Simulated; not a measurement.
## LaScH6 (built on the sites of a database entry of LaAlH6), mode at q = (-0.5, -0.5, -0.5) of 479.1i cm⁻¹, pattern of space group no. 167: energy from the parent against largest atomic shift, fitted and tested on a withheld row

System: LaScH6 (built on the sites of a database entry of LaAlH6), mode at q = (-0.5, -0.5, -0.5) of 479.1i cm⁻¹, pattern of space group no. 167, 2 La, 2 Sc and 12 H in the cell. Cell as run: a = 5.923, b = 5.923, c = 5.923 Å, angles 65.9, 65.9, 65.9°, 16 atoms. From the study “LaScH6 (built on the sites of a database entry of LaAlH6): following an unstable mode”.

Method: DFT PBEsol, scalar-relativistic, plane waves, PAW. Settings shared by all rows: cutoff 420 eV. Each path keeps the symmetry of its pattern, so a lower phase may lie along a pattern not tried. The q mesh stands for a supercell only 8.8 Å across, so branches between the solved wavevectors are rough. Spin-orbit coupling is left out, which can matter for the heavy elements here. The starting cell was built on a prototype and not taken from a measurement, so the phase need not exist.

Computed values, one withheld:

```tsv
largest atomic shift (Å)	energy from the parent (meV/atom)
0	0.00
0.04	-0.51
0.08	-1.99
0.14	?
0.22	-12.80
0.32	-22.00
0.45	-28.19
0.6	-16.24
```

**Question.** Fit the rows given and predict the energy from the parent at largest atomic shift = 0.14 Å.

**Law.** Measured from the parent, where it is zero, the energy is expanded in even powers of the amplitude, as for a mode whose two signs are alike. In symbols, E = c2 u² + c4 u⁴ + c6 u⁶, with energy from the parent in meV/atom.

**Fit.** Least squares on 6 rows gives c2 = -307.799, c4 = 966.356 and c6 = -657.475.

```tsv
largest atomic shift (Å)	computed	fit	computed − fit
0.04	-0.51	-0.490	-0.020
0.08	-1.99	-1.931	-0.059
0.22	-12.80	-12.708	-0.092
0.32	-22.00	-22.092	0.092
0.45	-28.19	-28.162	-0.028
0.6	-16.24	-16.243	0.003
```

The quadratic term is negative, so the parent is unstable along this mode; the fit's minimum lies at u = 0.447 Å, 28.2 meV/atom down.

**Prediction.** At largest atomic shift = 0.14 Å the law predicts -5.667 meV/atom. The computed value is -5.78 meV/atom, 0.113 below the prediction (2.0 % of it). The row lies between fitted rows, so this is an interpolation. The miss is 1.9 times the rms residual of the fit, 0.060.

Measured cost of this study's runs, whether or not they are used above (PBEsol, LaScH6, cutoff 420 eV), all on 8 threads of Intel Xeon Platinum 8259CL at 2.50GHz (Skylake/Cascade Lake), shared host:

| run | atoms | k-mesh | q-mesh | runs | wall time |
| --- | --- | --- | --- | --- | --- |
| SCF | 8 | 6×6×6 | – | 1 | 1 s |
| cell relaxation | 8 | 6×6×6 | – | 1 | 4.6 s |
| cell relaxation | 8 | 9×9×9 | – | 1 | 5.9 s |
| cell relaxation | 8 | 10×10×10 | – | 2 | 7.8 to 29 s each |
| DFPT phonons and Raman tensors | 8 | 10×10×10 | – | 1 | 3.9 min |
| DFPT phonons | 8 | 10×10×10 | 2×2×2 | 1 | 3.4 min |
| SCF | 8 | 10×10×10 | – | 8 | 1.9 to 3 s each |
| cell relaxation | 8 | 8×8×8 | – | 1 | 3.1 s |
| DFPT phonons | 8 | 8×8×8 | – | 1 | 13 s |
| SCF | 16 | 6×6×6 | – | 8 | 2.6 to 2.8 s each |

[Logs are printed without paths, hosts, clocks, repeated set-up lines and the standing remarks that a program may print on its own settings, such as how far it seeks lower states.]

[Hosts, paths, dates, database ids (printed as entryN), source tags and the programs' standing remarks are cut or masked in the printed files.]
